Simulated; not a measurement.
# 1T-GeSe2 monolayer in a perpendicular field

What dipole does a perpendicular field induce in the 1T-GeSe2 monolayer? A positive field points along +c.

Main program and level: unnamed code; plane-wave DFT, PBE-D3(BJ), built-in PAW.

### 1. Set-up

The cell holds 3 atoms: 2 Se and 1 Ge. Cell: a = 3.289 Å, b = 3.289 Å, c = 36.196 Å, α = 90.0°, β = 90.0°, γ = 120.0°. Vacuum lies along c.

### 2. Relaxing the slab

The starting cell is a guess, so the in-plane lattice and the atoms are relaxed first, with the slab cut off from its images along the normal.

input.yaml reads:

```yaml
crystal:
  lattice:
    - [3.28874, 0.0, 0.0]
    - [-1.64437, 2.8481323864, 0.0]
    - [0.0, 0.0, 36.1959427854]
  atoms:
    - { symbol: Se, position: [0.6666666667, 0.3333333333, 0.4641404176] }
    - { symbol: Ge, position: [0.0, 0.0, 0.5] }
    - { symbol: Se, position: [0.3333333333, 0.6666666667, 0.5358595824] }
  periodic: [true, true, false]
kpoints:
  mp_grid: { grid: [12, 12, 1] }
hamiltonian:
  xc: pbe
  dispersion: d3bj
scf:
  occupations: { method: fermi_dirac, width: 0.05 }
  convergence: { dr2_threshold: 1.0e-09 }
relax:
  f_tol: 0.004
  max_steps: 90
  cell: {}
output:
  write_potential: true
  write_density: true
  volumetric_format: npy
```

The run is started by

```console
dft run input.yaml --threads 2 --pin off --max-ram 3072MiB --backend cpu --events-out ev --progress --plain --runs-dir out
```

Numbers of over 12 decimals in the logs are rounded to 6 here.

Log:

```text
Warning: relax.cell: scf.convergence.dr2_threshold = 1e-9 eV is looser than the 1.89086227033e-10 eV advised for a relaxation that steers and ends on the stress (1e-10 eV for each atom of the cell: 3, times the square of relax.cell.stress_2d_tol = 0.05 N/m over 12.6 Å (the atoms' height at the walk's start and 5 Å past either face), 3.970e-2 GPa, over a crystal's default 0.05). What an SCF threshold leaves in a stress goes as its square root, and in the free energy as the threshold itself, and one threshold admits the most on a small cell: [figures from the program's tests cut] Set scf.convergence.dr2_threshold to 1.89086227033e-10 eV or tighter. [rest of the remark cut]
Engine: dft, x86_64-unknown-linux-gnu
Pseudopotentials: kind: paw
Pseudopotential: Se, paw, valence charge 16, recommended cutoff 420 eV (normal), Se.paw
Pseudopotential: Ge, paw, valence charge 14, recommended cutoff 420 eV (normal), Ge.paw
Functional definition: PBE
  parameter kappa = 0.804
  parameter beta = 0.066725
  exchange = pbe_x(kappa = kappa, mu = beta*pi^2/3)
  correlation = pbe_c(beta = beta)
Crystal: 3 atoms, lattice volume = 339.039 Å³
Basis set: ecut = 420 eV, 6757 PW (Γ), exchange–correlation on 48×48×486 points (8 copies of the dense FFT grid, shifted against one another)
Bands: 28, of which v1, the nominal top of the filled ones, is band 23 counted from 1 (22 counted from 0)
Symmetry: 12 space group operations
Space group: P-3m1 (ITA 164), of the structure as read, at distance tolerance 7.0e-5 Å
k-points: 19 of 144
Non-local potential: Se, projectors of the file, l = 0: 2, l = 1: 2, l = 2: 3, l = 3: 1
Non-local potential: Ge, projectors of the file, l = 0: 2, l = 1: 2, l = 2: 3, l = 3: 1
PAW form: soft (Blöchl's): semilocal exchange-correlation on the pseudo side does not see the compensation charge
PAW one-centre angular grid: Se, 590 points (default); XC on 64 Gauss nodes
PAW one-centre angular grid: Ge, 590 points (default); XC on 64 Gauss nodes
Initial density: superposition of atomic densities (neutral atoms: chi_scale 0, normalization atom), corrected by the library's trained network
Initial wavefunctions: pseudopotential atomic-orbital guess
Functional: x = pbe(κ = 0.804, μ = 0.219515), c = pbe(β = 0.066725)
SCF iter   1: F=—  HF=-15232.172253 eV  |F-HF|=—  |Δ(HF+E_count)|=         —  Δρ=1.28e-3  dr2=1.61e-2  ethr=1.77e-3  ⟨swp⟩=14.8  Hψ=3929  notcnv=0
preconditioner: auto → LDOS  [insulator: Δε(μ)=0.226 eV  Ē_g=11.761 eV  σ=0.050 eV  W_gap=0.54  n_scr=22 (ndim 8)  ℏωp=8.1 eV  f_vac=0.820  D(μ)=0.61/eV (n_scr^D=6)  ε∞_Penn≈1.5  β→1.0]
SCF iter   2: F=—  HF=-15232.180314 eV  |F-HF|=—  |Δ(HF+E_count)|=   8.06e-3  Δρ=1.30e-3  dr2=2.72e-2  ethr=3.50e-5  ⟨swp⟩=4.7  Hψ=1653  notcnv=0  defer=14
SCF iter   3: F=—  HF=-15232.173553 eV  |F-HF|=—  |Δ(HF+E_count)|=   6.76e-3  Δρ=2.57e-4  dr2=5.36e-4  ethr=3.50e-5  ⟨swp⟩=4.2  Hψ=1166  notcnv=0  defer=14
SCF iter   4: F=—  HF=-15232.173421 eV  |F-HF|=—  |Δ(HF+E_count)|=   1.32e-4  Δρ=3.32e-5  dr2=5.05e-6  ethr=1.17e-6  ⟨swp⟩=3.9  Hψ=1218  notcnv=0  defer=14
SCF iter   5: F=—  HF=-15232.173406 eV  |F-HF|=—  |Δ(HF+E_count)|=   1.51e-5  Δρ=1.15e-5  dr2=4.12e-7  ethr=1.10e-8  ⟨swp⟩=3.5  Hψ=1228  notcnv=0  defer=14
SCF iter   6: F=—  HF=-15232.173431 eV  |F-HF|=—  |Δ(HF+E_count)|=   2.53e-5  Δρ=3.33e-6  dr2=3.22e-8  ethr=8.96e-10  ⟨swp⟩=3.4  Hψ=1220  notcnv=0  defer=13
SCF iter   7: F=—  HF=-15232.173431 eV  |F-HF|=—  |Δ(HF+E_count)|=   2.49e-8  Δρ=9.55e-7  dr2=2.56e-9  ethr=6.99e-11  ⟨swp⟩=3.7  Hψ=1276  notcnv=0  defer=13
SCF iter   8: F=-15232.173431 eV  HF=-15232.173431 eV  |F-HF|=2.09e-9  |Δ(HF+E_count)|=   9.72e-9  Δρ=3.02e-7  dr2=2.18e-10  ethr=2.17e-12  ⟨swp⟩=12.1  Hψ=3978  notcnv=0
SCF 1 converged in 8 iterations: F = -15232.173431 eV  dr2 = 2.18e-10
  greatest PAW one-centre occupation: 1.000 electrons in one spin orbital (limit 2), on the Se atom at site 2 (counted from 0), in its partial waves of l = 2
relax step   1: F+E_penalty+E_count = -15232.17343086 eV  Δ(F+E_penalty+E_count) = +0.000e0 eV  max|allowed force component| = 5.568e0 eV/Å  Δτ_max = 0.0000 Å  P = +24.330 N/m  Ω = 339.039 Å³  fix = [c, alpha, beta]  reactions: c +0.000 N/m  (8 SCF iters, accepted)
Crystal: 3 atoms, lattice volume = 346.920 Å³
Basis set: ecut = 420 eV, 6901 PW (Γ), exchange–correlation on 48×48×486 points (8 copies of the dense FFT grid, shifted against one another)
Initial density: handed on by an earlier stage of this run
Initial wavefunctions: those handed on with the density
iter 1 solved again at ethr=1.69e-4 eV; its pass at ethr=3.10e-3 eV (dr2=7.78e-2 eV) is discarded
SCF iter   1: F=—  HF=-15233.735916 eV  |F-HF|=—  |Δ(HF+E_count)|=         —  Δρ=5.33e-3  dr2=7.88e-2  ethr=1.69e-4  ⟨swp⟩=2.9  Hψ=3626  notcnv=0
preconditioner: auto → LDOS  [metal: Δε(μ)=0.085 eV  Ē_g=10.908 eV  σ=0.050 eV  W_gap=0.38  n_scr=22 (ndim 8)  ℏωp=8.0 eV  f_vac=0.809  D(μ)=1.03/eV (n_scr^D=8)  β→1.0]
SCF iter   2: F=—  HF=-15233.723947 eV  |F-HF|=—  |Δ(HF+E_count)|=   1.20e-2  Δρ=1.58e-3  dr2=8.04e-3  ethr=1.69e-4  ⟨swp⟩=3.6  Hψ=1316  notcnv=0
SCF iter   3: F=—  HF=-15233.720072 eV  |F-HF|=—  |Δ(HF+E_count)|=   3.88e-3  Δρ=3.51e-4  dr2=4.24e-4  ethr=1.75e-5  ⟨swp⟩=3.1  Hψ=1264  notcnv=0  defer=1
SCF iter   4: F=—  HF=-15233.719668 eV  |F-HF|=—  |Δ(HF+E_count)|=   4.04e-4  Δρ=7.73e-5  dr2=2.28e-5  ethr=9.21e-7  ⟨swp⟩=3.1  Hψ=1231  notcnv=0  defer=1
SCF iter   5: F=—  HF=-15233.719679 eV  |F-HF|=—  |Δ(HF+E_count)|=   1.10e-5  Δρ=2.63e-5  dr2=4.79e-6  ethr=4.95e-8  ⟨swp⟩=3.1  Hψ=1184  notcnv=0  defer=1
SCF iter   6: F=—  HF=-15233.719682 eV  |F-HF|=—  |Δ(HF+E_count)|=   2.98e-6  Δρ=9.04e-6  dr2=4.03e-7  ethr=1.04e-8  ⟨swp⟩=3.5  Hψ=1122  notcnv=0  defer=1
SCF iter   7: F=—  HF=-15233.719704 eV  |F-HF|=—  |Δ(HF+E_count)|=   2.16e-5  Δρ=3.37e-6  dr2=3.29e-8  ethr=8.76e-10  ⟨swp⟩=3.4  Hψ=886  notcnv=0  defer=1
SCF iter   8: F=—  HF=-15233.719704 eV  |F-HF|=—  |Δ(HF+E_count)|=   6.24e-8  Δρ=9.04e-7  dr2=1.89e-9  ethr=7.16e-11  ⟨swp⟩=3.8  Hψ=1311  notcnv=0  defer=1
SCF iter   9: F=-15233.719704 eV  HF=-15233.719704 eV  |F-HF|=6.57e-10  |Δ(HF+E_count)|=   6.97e-9  Δρ=1.43e-7  dr2=4.14e-11  ethr=2.17e-12  ⟨swp⟩=10.8  Hψ=3532  notcnv=0
SCF 2 converged in 9 iterations: F = -15233.719704 eV  dr2 = 4.14e-11
relax step   2: F+E_penalty+E_count = -15233.71970368 eV  Δ(F+E_penalty+E_count) = -1.546e0 eV  max|allowed force component| = 1.406e0 eV/Å  Δτ_max = 0.1953 Å  P = +12.406 N/m  Ω = 346.920 Å³  energy of the carried Pulay correction = -2.793e-4 eV  fix = [c, alpha, beta]  reactions: c +0.000 N/m  (9 SCF iters, accepted)
[...]
SCF iter   7: F=—  HF=-15234.187979 eV  |F-HF|=—  |Δ(HF+E_count)|=   2.24e-7  Δρ=9.93e-7  dr2=3.22e-9  ethr=1.42e-10  ⟨swp⟩=3.0  Hψ=1068  notcnv=0  defer=1
SCF iter   8: F=-15234.187979 eV  HF=-15234.187979 eV  |F-HF|=2.32e-9  |Δ(HF+E_count)|=   1.53e-8  Δρ=3.16e-7  dr2=4.23e-10  ethr=2.17e-12  ⟨swp⟩=11.3  Hψ=3908  notcnv=0
SCF 3 converged in 8 iterations: F = -15234.187979 eV  dr2 = 4.23e-10
relax step   3: F+E_penalty+E_count = -15234.18797884 eV  Δ(F+E_penalty+E_count) = -4.683e-1 eV  max|allowed force component| = 6.140e-1 eV/Å  Δτ_max = 0.0028 Å  P = +3.984 N/m  Ω = 381.157 Å³  energy of the carried Pulay correction = -1.422e-3 eV  fix = [c, alpha, beta]  reactions: c +0.000 N/m  (8 SCF iters, accepted)
[...]
relax step   4: F+E_penalty+E_count = -15234.26709583 eV  Δ(F+E_penalty+E_count) = -7.912e-2 eV  max|allowed force component| = 1.513e-1 eV/Å  Δτ_max = 0.0175 Å  P = +0.910 N/m  Ω = 397.311 Å³  energy of the carried Pulay correction = -1.924e-3 eV  fix = [c, alpha, beta]  reactions: c +0.000 N/m  (8 SCF iters, accepted)
[...]
relax step   5: F+E_penalty+E_count = -15234.27221185 eV  Δ(F+E_penalty+E_count) = -5.116e-3 eV  max|allowed force component| = 1.976e-2 eV/Å  Δτ_max = 0.0062 Å  P = +0.098 N/m  Ω = 402.209 Å³  energy of the carried Pulay correction = -2.072e-3 eV  fix = [c, alpha, beta]  reactions: c +0.000 N/m  (7 SCF iters, accepted)
[...]
relax step   6: F+E_penalty+E_count = -15234.27226015 eV  Δ(F+E_penalty+E_count) = -4.830e-5 eV  max|allowed force component| = 9.113e-3 eV/Å  Δτ_max = 0.0023 Å  P = +0.013 N/m  Ω = 402.572 Å³  energy of the carried Pulay correction = -2.083e-3 eV  fix = [c, alpha, beta]  reactions: c +0.000 N/m  (5 SCF iters, accepted)
[...]
relax step   7: F+E_penalty+E_count = -15234.27226772 eV  Δ(F+E_penalty+E_count) = -7.573e-6 eV  max|allowed force component| = 7.947e-4 eV/Å  Δτ_max = 0.0010 Å  P = +0.006 N/m  Ω = 402.725 Å³  energy of the carried Pulay correction = -2.088e-3 eV  fix = [c, alpha, beta]  reactions: c +0.000 N/m  (5 SCF iters, accepted)
[...]
relax step   8: F+E_penalty+E_count = -15234.27604020 eV  Δ(F+E_penalty+E_count) = -3.772e-3 eV  max|allowed force component| = 2.122e-3 eV/Å  Δτ_max = 0.0000 Å  P = +0.087 N/m  Ω = 402.725 Å³  fix = [c, alpha, beta]  reactions: c +0.000 N/m  stress off target by 8.69e-2 N/m on what of the cell is left free  SCF on the basis re-selected at this cell (its energy is not comparable with the rows above)  (7 SCF iters)
[...]
relax step   9: F+E_penalty+E_count = -15234.27608482 eV  Δ(F+E_penalty+E_count) = -4.462e-5 eV  max|allowed force component| = 2.457e-4 eV/Å  Δτ_max = 0.0010 Å  P = +0.010 N/m  Ω = 403.407 Å³  energy of the carried Pulay correction = -1.442e-5 eV  fix = [c, alpha, beta]  reactions: c +0.000 N/m  (5 SCF iters, accepted)
iter 1 solved again at ethr=8.99e-7 eV; its pass at ethr=3.10e-3 eV (dr2=4.14e-4 eV) is discarded
SCF iter   1: F=—  HF=-15234.273953 eV  |F-HF|=—  |Δ(HF+E_count)|=         —  Δρ=6.16e-5  dr2=3.24e-7  ethr=8.99e-7  ⟨swp⟩=4.7  Hψ=4951  notcnv=0
eigensolver tolerance schedule: the retry pair's looser diagonalisation over-reported the residual by 1273.78 of it (diagonalisation noise at 0.59 of the residual, at the tolerance the schedule requests for it); recorded, not acted on — ethr = c·dr2/N_el stays at c = 1.0e-1
preconditioner: auto → LDOS  [metal: Δε(μ)=0.080 eV  Ē_g=10.034 eV  σ=0.050 eV  W_gap=0.38  n_scr=20 (ndim 8)  ℏωp=7.4 eV  f_vac=0.810  D(μ)=1.24/eV (n_scr^D=8)  β→1.0]
SCF iter   2: F=—  HF=-15234.276101 eV  |F-HF|=—  |Δ(HF+E_count)|=   2.15e-3  Δρ=2.07e-6  dr2=1.94e-8  ethr=7.05e-10  ⟨swp⟩=4.5  Hψ=1448  notcnv=0
SCF iter   3: F=—  HF=-15234.276100 eV  |F-HF|=—  |Δ(HF+E_count)|=   8.14e-7  Δρ=1.23e-6  dr2=9.36e-9  ethr=4.21e-11  ⟨swp⟩=3.6  Hψ=1154  notcnv=0
SCF iter   4: F=-15234.276101 eV  HF=-15234.276100 eV  |F-HF|=1.76e-7  |Δ(HF+E_count)|=   2.59e-7  Δρ=3.16e-7  dr2=2.77e-10  ethr=2.17e-12  ⟨swp⟩=15.1  Hψ=4424  notcnv=0
SCF 10 converged in 4 iterations: F = -15234.276101 eV  dr2 = 2.77e-10
relax step  10: F+E_penalty+E_count = -15234.27610052 eV  Δ(F+E_penalty+E_count) = -1.570e-5 eV  max|allowed force component| = 2.360e-4 eV/Å  Δτ_max = 0.0000 Å  P = +0.010 N/m  Ω = 403.407 Å³  fix = [c, alpha, beta]  reactions: c +0.000 N/m  stress off target by 9.96e-3 N/m on what of the cell is left free  SCF on the basis re-selected at this cell (its energy is not comparable with the rows above)  (4 SCF iters)
basis re-selected at this cell: Δ(F+E_penalty+E_count) = -1.570e-5 eV, ΔP = -0.000 N/m vs the last step (what re-selecting the basis moved, of the pressure what is left beyond the Pulay correction that the steps carried, after the strain that the cell walked since its last selection, with what the two solves' SCF thresholds leave and, on support functions, any second-order correction that the steps lacked; it is no m [...]
WARN: The input density's exchange-correlation potential varies sharply where the density is thin. Do not read a vacuum level from v_tot or v_xc, or from such a field of the output density. On a cell that repeats whose density bears no net charge and no dipole along the vacuum's axis use v_es (v_loc + v_h of the components); under efield.dipole_correction with no amplitude use v_es + v_field, which holds any external [...]
SCF converged after 4 iterations
Free energy (F): -15234.276101 eV
Harris-Foulkes:  -15234.276100 eV  (|F-HF|=1.76e-7)
Internal energy: -15234.266657 eV  (E = F + TS)
E sigma→0 (E₀):  -15234.271379 eV
Entropy (-TS):   -0.009443 eV (-3.148 meV/atom)
Fermi energy:    -5.511675 eV
--- Per-component energies (eV) ---
  E_band       = -1536.639926
  E_kinetic    = 347.849057
  E_local      = -135699.586061  (includes V_loc(G=0)·N_el)
  E_nonlocal   = -771.591447
  E_hartree    = 67362.085663
  E_xc         = -283.245097
  E_vxc        = -260.045637  (∫ρ·V_xc dr)
  E_paw        = -5843.947371  (= ΣΔE_a)
  E_vpaw       = 122.564629  (= ΣTr[D̂ρ^β])
  E_aug_tail   = -0.000872  (compensation charges beyond the density's cutoff)
  E_ewald      = 59654.932635
  E_disp       = -0.763163  (pairwise vdW)
  E_smearing   = -0.009443  (= −TS)
  E_closure    = 0.000000  (closes the sum)
  Σ components = -15234.276101   (vs F -15234.276101, Δ=0.00e0)
--- Forces (eV/Å), atoms counted from 1 ---
  atom   1  Se    -0.00000000    -0.00000000    -0.00023602
  atom   2  Ge     0.00000000    -0.00000000     0.00000000
  atom   3  Se     0.00000000     0.00000000     0.00023602
  max |Σ_I F_I| component: 2.10e-30 eV/Å
--- 2D stress c σ (N/m, compression-positive) ---
        0.009962      -0.000000      -0.000000
       -0.000000       0.009962      -0.000000
       -0.000000      -0.000000       0.000000
  P = ½ c Tr σ = 0.0100 N/m
--- Band table (eV; the first three rows and the last of 19) ---
  k-point 0: bands = [... 19 lower, -6.1021, -6.1021, -5.6584, -5.6584, -4.2890, -2.2830, -1.4135, -1.4135, ... 1 higher]
  k-point 1: bands = [... 19 lower, -6.9870, -6.4331, -6.1240, -5.5433, -3.7683, -1.8992, -1.4204, -1.2366, ... 1 higher]
  k-point 2: bands = [... 19 lower, -7.2341, -6.9781, -6.9294, -5.5485, -3.6383, -1.8288, -0.8155, -0.5173, ... 1 higher]
  k-point 18: bands = [... 19 lower, -10.0017, -9.6853, -6.8317, -6.8317, -4.4357, -0.5081, -0.5081, 0.5592, ... 1 higher]
  the weakly bound empty levels are not read free of the cell's end (no_gap_told)
--- Relaxed structure (8 steps of the walk, 8 accepted, 2 SCFs on fresh bases) ---
  F+E_penalty+E_count = -15234.27610052 eV   max|allowed force component| = 2.360e-4 eV/Å   (the final SCF, on the basis selected at the relaxed cell)
  cell:  # Å, volume = 403.4073 Å³
    - [3.587374, 0, 0]
    - [-1.793687, 3.106757, 0]
    - [0, 0, 36.1959427854]
  atoms:
    - { symbol: Se, position: [0.666667, 0.333333, 0.458006] }
    - { symbol: Ge, position: [0, 0, 0.5] }
    - { symbol: Se, position: [0.333333, 0.666667, 0.541994] }
```

Elapsed: 93 s, on 2 threads of Intel Xeon at 2.70GHz, shared host; peak memory 0.7 GiB; 3 min of CPU time.

The steps of the relaxation:

| step | energy less that of the first step (eV) | largest force component (eV/Å) | volume (Å³) |
| --- | --- | --- | --- |
| 1 | 0.0000 | 5.5677 | 339.04 |
| 2 | -1.5463 | 1.4063 | 346.92 |
| 3 | -2.0145 | 0.6140 | 381.16 |
| 4 | -2.0937 | 0.1513 | 397.31 |
| 5 | -2.0988 | 0.0198 | 402.21 |
| 6 | -2.0988 | 0.0091 | 402.57 |
| 7 | -2.0988 | 0.0008 | 402.72 |
| 8* | -2.1026 | 0.0021 | 402.72 |
| 9 | -2.1027 | 0.0002 | 403.41 |
| 10* | -2.1027 | 0.0002 | 403.41 |

Relaxation steps marked * repeat the geometry before them on a plane-wave basis chosen anew for their cell, so energy and pressure can jump there.

Forces are held to the 12 operations that the run works with; a distortion that breaks them can't arise in this run.

```
cell as run  before  after  change
      a (Å)   3.289  3.587  +9.1 %
      b (Å)   3.289  3.587  +9.1 %
```

The atoms that moved most (Å, along periodic axes as changes of fractional coordinates times the final cell, across vacuum about the mean position):

| atom | dx | dy | dz | length |
| --- | --- | --- | --- | --- |
| Se3 | 0.000 | 0.000 | 0.222 | 0.222 |
| Se1 | 0.000 | 0.000 | -0.222 | 0.222 |

The relaxed structure:

```xyz
3
Lattice="3.5874 0.0000 0.0000 -1.7937 3.1068 0.0000 0.0000 0.0000 36.1959" Properties=species:S:1:pos:R:3
Se    1.7937    1.0356   16.5779
Ge    0.0000    0.0000   18.0980
Se    0.0000    2.0712   19.6180
```

Numbers from this step:

* energy at zero smearing: -15234.2714 eV

The lattice constant a goes from 3.289 to 3.587 Å.

[end of part 1 of 2]

[Logs are printed without paths, hosts, clocks, repeated set-up lines and the standing remarks that a program may print on its own settings, such as how far it seeks lower states.]

[Hosts, paths, dates, database ids (printed as entryN), source tags and the programs' standing remarks are cut or masked in the printed files.]

[Maps of the electrostatic potential energy from the program leave out the sawtooth potential of an applied field or a dipole correction, so their vacuum need not be flat; planar profiles and work functions include it.]
